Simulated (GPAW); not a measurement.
```
! title: Ti2COS MXene monolayer: simulated STM images
! method: GPAW, PAW setups; slab in vacuum (and 1 further level or step)
! program: GPAW 26.7.0
! settings of one run: mode pw, cutoff 500 eV, PBE, k mesh (12, 12), fermi-dirac smearing, smearing width 0.05 eV, nbands 160, dipole on, probe 4.8 Å, height 3 Å, vac 7 Å, STM (-1.5, 2) V
! cost: 2 runs, 19 min in all on 1 thread of Arm Neoverse V1, shared host (the runs of this entry)
! notes: This run has no spin polarisation, although Ti can carry a moment. The images are of Tersoff-Hamann type: an s-wave tip, no tip-sample forces, heights closer than in a microscope. The relaxation of atoms and cell ran in a fully periodic cell without the dipole layer, so the atoms of this polar layer felt a small spurious field. The runs had no spin polarisation, so a magnetic state, which thin layers of d-metal atoms can have, wasn’t tested. The layer’s cell and atoms come from the relaxation; spin-orbit coupling and temperature are left out.
! work function, upper and lower face: 5.585 and 5.967 eV
! dipole along the normal: 0.0172 e Å
! corrugation at -1.5 V: 0.287 Å
! corrugation at 2 V: 0.122 Å as printed, 0.091 Å or less without short-wave noise
CELL_PARAMETERS angstrom
3.09379 0.00000 0.00000
-1.54690 2.67931 0.00000
0.00000 0.00000 19.01200
ATOMIC_POSITIONS crystal
S 0.33333 0.66666 0.36819
Ti 0.66667 0.33333 0.45270
C 0.00000 0.00000 0.51563
Ti 0.33333 0.66666 0.58545
O 0.66667 0.33333 0.63181
```

[Logs are printed without paths, hosts, clocks, repeated set-up lines and the standing remarks that a program may print on its own settings, such as how far it seeks lower states.]

[Hosts, paths, dates, database ids (printed as entryN), source tags and the programs' standing remarks are cut or masked in the printed files.]
